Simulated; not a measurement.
# Simulated STM of Ni(100)-(2x1) missing row, part 3 of 3

Wanted: filled- and empty-state images of Ni(100)-(2x1) missing row.

Plane-wave DFT, PBE, built-in PAW (the session's first sound run).

So far. Step 2 (Relaxing the slab): The work function of the upper face is 4.45 eV. Step 3 (Band densities for the images): Over the biases and setpoints the corrugation runs from 0.22 to 0.94 Å.

**4. A changed input**

Level of this step: plane-wave DFT, PBE, built-in PAW; Tersoff-Hamann images.

A run with a changed input: it repeats the earlier run that gave the images with kpoints.mp_grid.grid from [12, 24, 1] to [3, 6, 1]; its output block differs too.

The input, input.yaml:

```yaml
crystal:
  lattice:
    - [4.9780317396, 0.0, 0.0]
    - [0.0, 2.4890158698, 0.0]
    - [0.0, 0.0, 22.28]
  atoms:
    - { symbol: Ni, position: [0.25, 0.5, 0.381508079], spin: 0.7 }
    - { symbol: Ni, position: [0.75, 0.5, 0.381508079], spin: 0.7 }
    - { symbol: Ni, position: [0.0, 0.0, 0.460502693], spin: 0.7 }
    - { symbol: Ni, position: [0.5, 0.0, 0.460502693], spin: 0.7 }
    - { symbol: Ni, position: [0.2578713025, 0.5, 0.5394536629], spin: 0.7 }
    - { symbol: Ni, position: [0.7421286975, 0.5, 0.5394536629], spin: 0.7 }
    - { symbol: Ni, position: [0.0, 0.0, 0.6095770691], spin: 0.7 }
magnetization:
  spin_polarized: true
kpoints:
  mp_grid: { grid: [3, 6, 1] }
hamiltonian:
  xc: pbe
scf:
  occupations: { method: fermi_dirac, width: 0.05 }
  convergence: { dr2_threshold: 1.0e-09 }
  n_extra_bands: 17
efield:
  axis: 3
  dipole_correction: true
  ramp_position: 0.97
  ramp_width: 0.06
output:
  band_densities: [{ e_range: [-0.4, 0] }, { e_range: [0, 0.4] }]
  write_potential: true
  write_density: true
  volumetric_format: npy
```

Started as:

```bash
> dft run input.yaml --threads 4 --pin off --max-ram 6144MiB --backend cpu --events-out ev --progress --plain --runs-dir out
```

Numbers of over 12 decimals in the logs are rounded to 6 here.

The program printed:

```text
[...]
Crystal: 7 atoms, lattice volume = 276.058 Å³
Basis set: ecut = 420 eV, 5415 PW (Γ)
Bands: 80, of which v1, the nominal top of the filled ones, is band 63 counted from 1 (62 counted from 0)
Symmetry: 4 space group operations
k-points: 8 of 18
[...]
Starting moments: Σ|m| = 4.9 μB on 7 of 7 sites
[...]
SCF iter   1: F=—  HF=-40867.631698 eV  |F-HF|=—  |Δ(HF+E_count)|=         —  Δρ=3.04e-2 (↑2.45e-2 ↓3.04e-2)  dr2=7.44e0  dr2_m=1.49e0  M=5.948 μB ∫|m|=6.256 μB  β_m=1.00  ethr=3.10e-3  p=0.000 e·Å  D=1.28e-7 V/Å  ΔV_dip=-0.00 eV  dr2_dipole=4.54e-2  V_vac-E_F(+/−)=7.02/7.02 eV  ⟨swp⟩=11.5  Hψ=6912  notcnv=0  defer=34
[...]
SCF iter  19: F=-40874.300717 eV  HF=-40874.300717 eV  |F-HF|=4.15e-10  |Δ(HF+E_count)|=  1.46e-11  Δρ=2.56e-7 (↑7.57e-8 ↓2.56e-7)  dr2=3.38e-10  dr2_m=2.43e-11  M=5.050 μB ∫|m|=5.721 μB  ethr=1.00e-12  p=0.030 e·Å  D=1.99e-2 V/Å  ΔV_dip=-0.44 eV  dr2_dipole=3.37e-11  V_vac-E_F(+/−)=4.44/4.88 eV  ⟨swp⟩=12.8  Hψ=4973  notcnv=0
SCF 1 converged in 19 iterations: F = -40874.300717 eV  dr2 = 3.38e-10
[...]
SCF converged after 19 iterations
Magnetization: 5.0499 μB (65.5250 up, 60.4750 down)
Absolute magnetization: 5.7261 μB (∫|ρ↑−ρ↓|, with the PAW one-centre terms)
[...]
Per-site moments (μB) at R_I (Å): [(0.778977, 1.026719), (0.778977, 1.026719), (0.758204, 1.026719), (0.641372, 1.018448), (0.759664, 0.979425), (0.759664, 0.979425), (0.813331, 0.979425)]
Free energy (F): -40874.300717 eV
[...]
Internal energy: -40874.191408 eV  (E = F + TS)
E sigma→0 (E₀):  -40874.246062 eV
Entropy (-TS):   -0.109310 eV (-15.616 meV/atom)
Fermi energy:    1.686965 eV
Dipole field:    D = 0.019858 V/Å  (p = 0.030295 e·Å, saw-weighted, corrected)
Work function:   Φ+ = 4.4403 eV   Φ− = 4.8827 eV
[...]
--- Band table (eV; the first three rows and the last of 16) ---
  k-point 0 ↑: bands = [... 59 lower, 0.8268, 0.9147, 0.9534, 1.0727, 1.0732, 1.1331, 1.1361, 2.1966, ... 13 higher]
  k-point 1 ↑: bands = [... 59 lower, 0.7417, 0.8367, 0.9446, 1.0079, 1.0710, 1.1925, 1.2939, 3.1924, ... 13 higher]
  k-point 2 ↑: bands = [... 59 lower, 0.9094, 0.9268, 1.0308, 1.0559, 1.1388, 1.2312, 2.5715, 4.4342, ... 13 higher]
  k-point 7 ↓: bands = [... 59 lower, 1.9295, 1.9357, 1.9792, 2.0750, 3.6195, 3.6763, 4.0079, 4.0990, ... 13 higher]
--- Band densities, each state counted as filled ---
  window                                       electrons  max residual (eV)  cut levels
  e_range: [-0.4, 0]                 0.833333 + 4.722222             2.3e-6           0
  e_range: [0, 0.4]                  0.222222 + 4.222222             6.8e-6           0
```

Run time: 18 s. Hardware: 4 threads of Arm Neoverse V2, shared host; peak memory 0.91 GiB; 69 s of CPU time.

```
                                                   quantity  this run  earlier run  difference
                             work function, upper face (eV)     4.440        4.452      -0.011
                             work function, lower face (eV)     4.883        4.907      -0.025
                              dipole along the normal (e·Å)   0.03030      0.03120     -9.0e-4
                                          total moment (μB)     5.050        4.961       0.088
                             decay constant at -0.4 V (Å⁻¹)     1.185        1.161       0.024
               corrugation at -0.4 V, setpoint from 3 Å (Å)     1.098       0.9421        0.16
corrugation at -0.4 V, setpoint from 3 Å, polarised tip (Å)    0.9970       0.8822        0.11
                             decay constant at +0.4 V (Å⁻¹)     1.111        1.122      -0.011
               corrugation at +0.4 V, setpoint from 3 Å (Å)    0.5861       0.7119       -0.13
```

What moves beyond 0.01 in its unit (for the dipole 0.5 % and 5e-5 e·Å, for corrugations under 0.1 Å a tenth of their size): corrugation at -0.4 V, setpoint from 3 Å (+0.156 Å), corrugation at +0.4 V, setpoint from 3 Å (-0.126 Å), corrugation at -0.4 V, setpoint from 3 Å, polarised tip (+0.115 Å), dipole along the normal (-0.000903 e·Å) and total moment (+0.0885 μB), among others.

The change shows in the results, which are not taken further.

**5. Varying the input: efield.amplitude = -0.05**

Another changed input: it repeats the earlier run that gave the images with efield.amplitude to -0.05; its output block differs too.

input.yaml: that of step 4 with these lines changed.

```diff
@@ -16,3 +16,3 @@
 kpoints:
-  mp_grid: { grid: [3, 6, 1] }
+  mp_grid: { grid: [12, 24, 1] }
 hamiltonian:
@@ -28,2 +28,3 @@
   ramp_width: 0.06
+  amplitude: -0.05
 output:
```

The program printed:

```text
[...]
Crystal: 7 atoms, lattice volume = 276.058 Å³
Basis set: ecut = 420 eV, 5415 PW (Γ)
Bands: 80, of which v1, the nominal top of the filled ones, is band 63 counted from 1 (62 counted from 0)
Symmetry: 4 space group operations
k-points: 91 of 288
[...]
Starting moments: Σ|m| = 4.9 μB on 7 of 7 sites
[...]
SCF iter   1: F=—  HF=-40867.583067 eV  |F-HF|=—  |Δ(HF+E_count)|=         —  Δρ=3.23e-2 (↑2.57e-2 ↓3.23e-2)  dr2=7.33e0  dr2_m=1.70e0  M=6.164 μB ∫|m|=6.456 μB  β_m=1.00  ethr=3.10e-3  p=-0.026 e·Å  D=-1.71e-2 V/Å  ΔV_dip=0.38 eV  dr2_dipole=3.78e-2  V_vac-E_F(+/−)=6.65/7.29 eV  ⟨swp⟩=11.4  Hψ=76504  notcnv=0  defer=411
[...]
SCF iter  19: F=-40874.279657 eV  HF=-40874.279657 eV  |F-HF|=1.09e-10  |Δ(HF+E_count)|=  8.00e-11  Δρ=1.17e-7 (↑4.76e-8 ↓1.17e-7)  dr2=6.15e-11  dr2_m=5.45e-12  M=4.962 μB ∫|m|=5.638 μB  ethr=1.00e-12  p=0.004 e·Å  D=2.46e-3 V/Å  ΔV_dip=-0.05 eV  dr2_dipole=4.01e-12  V_vac-E_F(+/−)=4.12/5.19 eV  ⟨swp⟩=13.2  Hψ=56407  notcnv=0
SCF 1 converged in 19 iterations: F = -40874.279657 eV  dr2 = 6.15e-11
[...]
SCF converged after 19 iterations
Magnetization: 4.9625 μB (65.4812 up, 60.5188 down)
Absolute magnetization: 5.6436 μB (∫|ρ↑−ρ↓|, with the PAW one-centre terms)
[...]
Per-site moments (μB) at R_I (Å): [(0.763721, 1.026719), (0.763721, 1.026719), (0.740426, 1.026719), (0.654904, 1.018448), (0.748072, 0.979425), (0.748072, 0.979425), (0.808787, 0.979425)]
Free energy (F): -40874.279657 eV
[...]
Internal energy: -40874.180008 eV  (E = F + TS)
E sigma→0 (E₀):  -40874.229832 eV
Entropy (-TS):   -0.099649 eV (-14.236 meV/atom)
Fermi energy:    1.687125 eV
Dipole field:    D = 0.002458 V/Å  (p = 0.003751 e·Å, saw-weighted, corrected)
Work function:   not extracted (applied field tilts the vacuum); planar V_es + V_field profile in the machine report
[...]
--- Band table (eV; the first three rows and the last of 182) ---
  k-point 0 ↑: bands = [... 59 lower, 0.8161, 0.9300, 0.9649, 1.0792, 1.0825, 1.1329, 1.1411, 2.1926, ... 13 higher]
  k-point 1 ↑: bands = [... 59 lower, 0.8652, 0.8721, 0.9434, 1.0525, 1.0719, 1.1035, 1.1146, 2.3328, ... 13 higher]
  k-point 2 ↑: bands = [... 59 lower, 0.8387, 0.8449, 0.9181, 0.9867, 1.0278, 1.0732, 1.1386, 2.6077, ... 13 higher]
  k-point 90 ↓: bands = [... 59 lower, 1.9225, 1.9624, 1.9846, 2.0230, 3.8825, 4.0569, 4.1112, 4.1939, ... 13 higher]
--- Band densities, each state counted as filled ---
  window                                       electrons  max residual (eV)  cut levels
  e_range: [-0.4, 0]                 0.600694 + 4.743056             3.9e-6           0
  e_range: [0, 0.4]                  0.454861 + 4.305556             1.1e-5           0
```

Wall time 3.4 min (4 threads); peak memory 3.7 GiB; 13 min of CPU time.

This step gave:

```yaml
energy_at_zero_smearing: -40874.2298 eV
total_moment: 4.962 μB
site_moments: 0.7637, 0.7637, 0.7404, 0.6549, 0.7481, 0.7481, 0.8088 μB
dipole_along_the_normal: 0.003751 e·Å
decay_constant_at_minus_0p4_v: 1.141 Å⁻¹
decay_constant_at_plus_0p4_v: 1.101 Å⁻¹
```

Tip height over the top atom over a1 and a2. Constant current at the density 1.367e-04 e/Å^3, sample bias -0.4 V.

Ten even steps from '_' (2.31 Å) to '@' (3.26 Å):
```
@@@@@@%%##**==::______::==**##%%@@@@
@@@@@@%%##**==::______::==**##%%@@@@
@@@@@@%%##**==::______::==**##%%@@@@
@@@@@@%%##**==::______::==**##%%@@@@
@@@@@@%%##**==::______::==**##%%@@@@
@@@@@@%%##**==::______::==**##%%@@@@
@@@@@@%%##**==::______::==**##%%@@@@
@@@@@@%%##**==::______::==**##%%@@@@
@@@@@@%%##**==::______::==**##%%@@@@
@@@@@@%%##**==::______::==**##%%@@@@
@@@@@@%%##**==::______::==**##%%@@@@
@@@@@@%%##**==::______::==**##%%@@@@
@@@@@@%%##**==::______::==**##%%@@@@
@@@@@@%%##**==::______::==**##%%@@@@
@@@@@@%%##**==::______::==**##%%@@@@
@@@@@@%%##**==::______::==**##%%@@@@
@@@@@@%%##**==::______::==**##%%@@@@
@@@@@@%%##**==::______::==**##%%@@@@
```
Columns: a1 from 0 to 0.944; rows upwards: a2 from 0 to 0.944.

Tip height over the top atom over a1 and a2. Constant current at the density 1.192e-04 e/Å^3, sample bias -0.4 V, tip polarisation 0.4 along the up spin.

Ten even steps from '_' (2.36 Å) to '@' (3.25 Å):
```
@@@@@@%%##**==::______::==**##%%@@@@
@@@@@@%%##**==::______::==**##%%@@@@
@@@@@@%%##**==::______::==**##%%@@@@
@@@@@@%%##**==::______::==**##%%@@@@
@@@@@@%%##**==::______::==**##%%@@@@
@@@@@@%%##**==::______::==**##%%@@@@
@@@@@@%%##++==::______::==++##%%@@@@
@@@@@@%%##++==::______::==++##%%@@@@
@@@@@@%%##++==::______::==++##%%@@@@
@@@@@@%%##++==::______::==++##%%@@@@
@@@@@@%%##++==::______::==++##%%@@@@
@@@@@@%%##**==::______::==**##%%@@@@
@@@@@@%%##**==::______::==**##%%@@@@
@@@@@@%%##**==::______::==**##%%@@@@
@@@@@@%%##**==::______::==**##%%@@@@
@@@@@@%%##**==::______::==**##%%@@@@
@@@@@@%%##**==::______::==**##%%@@@@
@@@@@@%%##**==::______::==**##%%@@@@
```
Columns: a1 from 0 to 0.944; rows upwards: a2 from 0 to 0.944.

Tip height over the top atom over a1 and a2. Constant current at the density 1.145e-04 e/Å^3, sample bias +0.4 V.

Values in Å, 12 rows by 16 columns, each cell a mean:
```
3.22 3.20 3.16 3.09 2.99 2.86 2.72 2.59 2.53 2.60 2.74 2.88 3.00 3.10 3.16 3.20
3.21 3.20 3.15 3.08 2.99 2.86 2.72 2.59 2.53 2.60 2.73 2.87 3.00 3.09 3.16 3.20
3.21 3.19 3.15 3.08 2.98 2.85 2.71 2.58 2.52 2.59 2.73 2.87 2.99 3.09 3.16 3.20
3.21 3.19 3.14 3.07 2.97 2.85 2.70 2.57 2.52 2.58 2.72 2.86 2.98 3.08 3.15 3.19
3.20 3.19 3.14 3.07 2.97 2.84 2.70 2.57 2.51 2.58 2.71 2.85 2.98 3.08 3.15 3.19
3.20 3.18 3.14 3.07 2.97 2.84 2.69 2.56 2.51 2.58 2.71 2.85 2.98 3.08 3.15 3.19
3.20 3.18 3.14 3.07 2.97 2.84 2.70 2.56 2.51 2.58 2.71 2.85 2.98 3.08 3.15 3.19
3.20 3.19 3.14 3.07 2.97 2.84 2.70 2.57 2.51 2.58 2.72 2.86 2.98 3.08 3.15 3.19
3.21 3.19 3.15 3.08 2.98 2.85 2.71 2.58 2.52 2.59 2.72 2.87 2.99 3.09 3.15 3.20
3.21 3.20 3.15 3.08 2.98 2.86 2.72 2.58 2.53 2.60 2.73 2.87 2.99 3.09 3.16 3.20
3.22 3.20 3.16 3.09 2.99 2.86 2.72 2.59 2.53 2.60 2.74 2.88 3.00 3.10 3.16 3.20
3.22 3.20 3.16 3.09 2.99 2.87 2.72 2.59 2.53 2.60 2.74 2.88 3.00 3.10 3.16 3.20
```
Columns: a1 from 0 to 0.944; rows upwards: a2 from 0 to 0.944.

Tip height over the top atom over a1 and a2. Constant current at the density 1.036e-04 e/Å^3, sample bias +0.4 V, tip polarisation 0.4 along the up spin.

Ten even steps from '0' (2.47 Å) to '9' (3.23 Å):
```
999876421012467899
999876420002467899
999876420002467899
999876420002467899
999875420002457899
999875420002457899
999875420002457899
999875420002457899
999875420002457899
999875420002457899
999875420002457899
999875420002457899
999875420002457899
999876420002467899
999876420002467899
999876420002467899
999876421012467899
999876421012467899
```
Columns: a1 from 0 to 0.944; rows upwards: a2 from 0 to 0.944.

```
                                                   quantity  this run  earlier run  difference
                              dipole along the normal (e·Å)  0.003751      0.03120      -0.027
                                          total moment (μB)     4.962        4.961      0.0010
                             decay constant at -0.4 V (Å⁻¹)     1.141        1.161      -0.020
               corrugation at -0.4 V, setpoint from 3 Å (Å)    0.9507       0.9421      0.0086
corrugation at -0.4 V, setpoint from 3 Å, polarised tip (Å)    0.8903       0.8822      0.0080
                             decay constant at +0.4 V (Å⁻¹)     1.101        1.122      -0.021
               corrugation at +0.4 V, setpoint from 3 Å (Å)    0.7177       0.7119      0.0058
```

The applied field differs between the two, so the dipoles differ in any case.

Besides the dipole, what moves beyond 0.01 in its unit (for the dipole 0.5 % and 5e-5 e·Å, for corrugations under 0.1 Å a tenth of their size): decay constant at +0.4 V (-0.0208 Å⁻¹) and decay constant at -0.4 V (-0.0198 Å⁻¹).

**6. What came out**

```yaml
work_function: 4.45 eV
filled_states_sample_bias_minus_0p05_v_setpoint_the_mean_density_at_3_a: corrugation 0.80 Å, highest over Ni
filled_states_sample_bias_minus_0p05_v_setpoint_the_mean_density_at_5_a: corrugation 0.37 Å, highest over Ni
filled_states_sample_bias_minus_0p4_v_setpoint_the_mean_density_at_3_a: corrugation 0.94 Å, highest over Ni
filled_states_sample_bias_minus_0p4_v_setpoint_the_mean_density_at_5_a: corrugation 0.39 Å, highest over Ni
filled_states_sample_bias_minus_1p2_v_setpoint_the_mean_density_at_3_a: corrugation 0.89 Å, highest over Ni
filled_states_sample_bias_minus_1p2_v_setpoint_the_mean_density_at_5_a: corrugation 0.36 Å, highest 0.8 Å off the nearest upper atom (Ni)
empty_states_sample_bias_plus_0p05_v_setpoint_the_mean_density_at_3_a: corrugation 0.61 Å, highest over Ni
empty_states_sample_bias_plus_0p05_v_setpoint_the_mean_density_at_5_a: corrugation 0.22 Å, highest 1.2 Å off the nearest upper atom (Ni)
empty_states_sample_bias_plus_0p4_v_setpoint_the_mean_density_at_3_a: corrugation 0.71 Å, highest over Ni
empty_states_sample_bias_plus_0p4_v_setpoint_the_mean_density_at_5_a: corrugation 0.29 Å, highest over Ni
empty_states_sample_bias_plus_1p2_v_setpoint_the_mean_density_at_3_a: corrugation 0.77 Å, highest over Ni
empty_states_sample_bias_plus_1p2_v_setpoint_the_mean_density_at_5_a: corrugation 0.29 Å, highest 0.8 Å off the nearest upper atom (Ni)
```

**Reading.** The bright spots lie over Ni or, by bias and height, over a point to the side of Ni in the filled states and over Ni or, by bias and height, over a site between the upper atoms or, by bias and height, over a point to the side of Ni in the empty states, with corrugations from 0.22 to 0.94 Å. Between 3 and 5 Å the density falls as exp(−2κz) with κ from 1.03 to 1.20 Å⁻¹, so the current drops by a factor of 7.8 to 11 per ångström. A spin-polarised tip changes the corrugation; over all biases run the largest change is from 0.80 to 0.88 Å. Windows of 0.1 eV or less hold few states of the mesh, so their images are sensitive to sampling. The Tersoff-Hamann model takes an s-wave tip and leaves out forces between tip and sample. The in-plane cell was held at the value typed in, not relaxed. The magnetic order is the one reached from the typed start; other orders were not compared.

[Logs are printed without paths, hosts, clocks, repeated set-up lines and the standing remarks that a program may print on its own settings, such as how far it seeks lower states.]

[Hosts, paths, dates, database ids (printed as entryN), source tags and the programs' standing remarks are cut or masked in the printed files.]
